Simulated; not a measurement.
Records of electronic-structure calculations.

```cif
data_hfmg3ins2
_symmetry_space_group_name_H-M 'R-3m:H'
_symmetry_Int_Tables_number 166
_cell_length_a 6.5733
_cell_length_b 6.5733
_cell_length_c 12.8654
_cell_angle_alpha 90.000
_cell_angle_beta 90.000
_cell_angle_gamma 120.000
_cell_volume 481.42
loop_
_atom_site_label
_atom_site_type_symbol
_atom_site_symmetry_multiplicity
_atom_site_Wyckoff_symbol
_atom_site_fract_x
_atom_site_fract_y
_atom_site_fract_z
_atom_site_occupancy
Hf1 Hf 3 a 0.00000 0.00000 0.00000 1
In1 In 3 b 0.33333 0.66667 0.16667 1
S1 S 6 c 0.33333 0.66667 0.47652 1
Mg1 Mg 9 e 0.50000 0.50000 0.00000 1
_calc_subject 'A hypothetical structure for HfMg3InS2'
_calc_method 'DFT, r2SCAN, plane-wave PAW, files of the set soft_1, scalar-relativistic, no spin, cell and ions relaxed at zero pressure; PAW set soft_1 (and 1 further level or step)'
_calc_program 'unnamed code'
_calc_settings_of_one_run 'cutoff 500 eV, 6×6×6 k-mesh, Fermi-Dirac occupations, smearing width 0.05 eV, PAW set soft 1'
_calc_cost '2 runs, 31 s in all on 4 threads of AMD EPYC 9B45 (Zen 5), shared host (the runs of this entry)'
_calc_notes 'This run has no spin polarisation although its electron count is odd. Bands cross the Fermi level, so it is a metal or semimetal at this level. The electron count is odd, which forces that without spin polarisation or a larger cell. Spin-orbit coupling is left out, which can matter for elements this heavy.'
_calc_space_group_relaxed 'R-3m'
_calc_conventional_cell 'a = 6.573, b = 6.573, c = 12.865 Å; α = 90.0°, β = 90.0°, γ = 120.0°'
_calc_volume_per_atom '22.92 Å³ (guess 20.13)'
```

[Logs are printed without paths, hosts, clocks, repeated set-up lines and the standing remarks that a program may print on its own settings, such as how far it seeks lower states.]

[Hosts, paths, dates, database ids (printed as entryN), source tags and the programs' standing remarks are cut or masked in the printed files.]
